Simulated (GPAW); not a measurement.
Entries from a set of simulations; values are calculated unless marked as measured.

```
! title: A 7-layer slab of Hf(0001): simulated STM images
! method: GPAW, PAW setups; slab in vacuum (and 1 further level or step)
! program: GPAW 26.7.0
! settings of one run: mode pw, cutoff 400 eV, PBE, k mesh (11, 11), fermi-dirac smearing, smearing width 0.1 eV, nbands 160, dipole on, probe 5.8 Å, height 3 Å, STM (-1, 1) V
! cost: 3 runs, 20 min in all on 1 thread of AMD EPYC 7R13 (Zen 3), shared host (the runs of this entry)
! notes: The images are of Tersoff-Hamann type: an s-wave tip, no tip-sample forces, heights closer than in a microscope. The in-plane lattice was kept as typed, which isn’t the functional’s own and leaves some strain; spin-orbit coupling and temperature are left out.
! work function, upper and lower face: 4.335 and 4.364 eV
! dipole along the normal: 5.7e-4 e Å, near the numerical noise
! corrugation at -1 V: 0.0461 Å
! corrugation at 1 V: 0.182 Å
CELL_PARAMETERS angstrom
3.20000 0.00000 0.00000
1.60000 2.77128 0.00000
0.00000 0.00000 31.18720
ATOMIC_POSITIONS crystal
Hf 0.00000 0.00000 0.25652
Hf 0.66667 0.66667 0.33768
Hf 0.00000 0.00000 0.41884
Hf 0.66667 0.66667 0.50039
Hf 0.00000 0.00000 0.58097
Hf 0.66667 0.66667 0.66495
Hf 0.00000 0.00000 0.74122
```

[Logs are printed without paths, hosts, clocks, repeated set-up lines and the standing remarks that a program may print on its own settings, such as how far it seeks lower states.]

[Hosts, paths, dates, database ids (printed as entryN), source tags and the programs' standing remarks are cut or masked in the printed files.]
